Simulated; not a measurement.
Records of electronic-structure calculations.

## Stretching the linear Ru chain

The cell holds 1 atom: 1 Ru. Cell: a = 7.500 Å, b = 7.500 Å, c = 2.138 Å, α = 90.0°, β = 90.0°, γ = 90.0°. Vacuum lies along a and b. The structure's axis is c.

- method: DFT LDA, plane waves, PAW; relaxation of a chain's period (and 1 further level or step)
- program: unnamed code
- settings of one run: cutoff 420 eV, 1×1×30 k-mesh, Fermi-Dirac occupations, smearing width 0.05 eV, collinear spin, starting moments 2 μB
- cost: 11 runs, 3 min in all on 4 threads of Arm Neoverse V1, shared host (the runs of this entry)
- notes: Values taken over the cell’s volume include its vacuum. The program’s warnings: seeded moment not kept. No search over magnetic orders was made; another may lie lower. For the perfect chain only parallel moments were started; its antiparallel and spiral orders were not tested. The lead’s cell of one atom keeps the chain straight and evenly spaced; a zigzag or dimerised form may lie lower.
- relaxed cell length: 2.138 Å
- conductance at period × 0.88: 6.00 G₀
- conductance at period × 1.0: 6.00 G₀
- conductance at period × 1.13: 5.00 G₀
- conductance at period × 1.3: 3.47 G₀
- absolute moment at period × 0.88: 0 μB
- absolute moment at period × 1.0: 0 μB
- absolute moment at period × 1.3: 3.17 μB

In these runs no moment survives at the shortest period, and one is present from a factor of 1.04 on: longer bonds narrow the bands, which favours exchange splitting. The conductance goes from 6.00 G₀ at the shortest period to 3.47 G₀ at the longest, while the magnetic state changes too.

[Hosts, paths, dates, database ids (printed as entryN), source tags and the programs' standing remarks are cut or masked in the printed files.]
